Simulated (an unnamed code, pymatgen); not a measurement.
# What cell gives these lines?

Radiation: neutrons of λ = 1.594 Å. One phase. It contains Hg and Lu.

The pattern is calculated, not measured: kinematic powder neutron diffraction, constant wavelength, bound coherent scattering lengths of natural elements, Lorentz factor 1/(sin² θ cos θ), nuclear scattering alone (pymatgen; isotropic B of 0.25 Å² (Hg) and 0.28 Å² (Lu)). Listed are lines of intensity 1 or more between 0° and 90°.

```tsv
2θ (°)	I
22.097	2.6
25.569	1.4
36.474	100.0
43.057	2.2
52.536	26.0
57.669	1.3
59.314	1.2
65.645	72.4
70.188	1.3
77.495	28.7
81.775	1.6
88.817	49.2
```

Q: What are the crystal system, the lattice parameters and the possible space groups?

Take 1/d² = (2 sin θ/λ)² for each line. The values are whole multiples N of one number, 0.019272 Å⁻², so the metric is cubic with N = h² + k² + l².

```
2θ (°)  1/d² (Å⁻²)   N       hkl  a = d√N (Å)
22.097     0.05782   3       111       7.2033
25.569     0.07709   4       200       7.2034
36.474     0.15418   8       220       7.2033
43.057     0.21200  11       311       7.2033
52.536     0.30835  16       400       7.2034
57.669     0.36617  19       331       7.2034
59.314     0.38544  20       420       7.2034
65.645     0.46253  24       422       7.2033
70.188     0.52035  27  511, 333       7.2033
77.495     0.61671  32       440       7.2034
81.775     0.67453  35       531       7.2033
88.817     0.77089  40       620       7.2033
```

Cell: a = 7.2033 Å; volume 373.8 Å³.

All indices obey h, k, l all odd or all even, so the lattice is face-centred (F). The space group sets no further condition on zones or rows. Absences alone leave F23, Fm-3, F432, F-43m and Fm-3m; intensities must choose among them.

The lines alone don't give the cell's content. In the model, 4 formula units of LuHg3 fill the cell, 23.4 Å³ a site, density 13.80 g/cm³.

The structure behind the pattern is LuHg₃ in Fm-3m (no. 225):

```csv
site,atom,x,y,z
8c,Hg,1/4,1/4,3/4
4b,Hg,1/2,0,0
4a,Lu,0,0,0
```

A made-up structure: cell and coordinates come from a PBE relaxation of a made-up starting structure.

Run times and hardware (LuHg3), all on 4 threads of Arm Neoverse V2, shared host:

| program | run | level | atoms | k-mesh | cutoff | wall time |
| --- | --- | --- | --- | --- | --- | --- |
| pymatgen | neutron powder pattern | – | – | – | – | 1.1 s |
| unnamed code | cell relaxation | PBE | 4 | 6×6×6 | 420 eV | 6 s |

[Logs are printed without paths, hosts, clocks, repeated set-up lines and the standing remarks that a program may print on its own settings, such as how far it seeks lower states.]

[A formula made up here can match a known compound.]
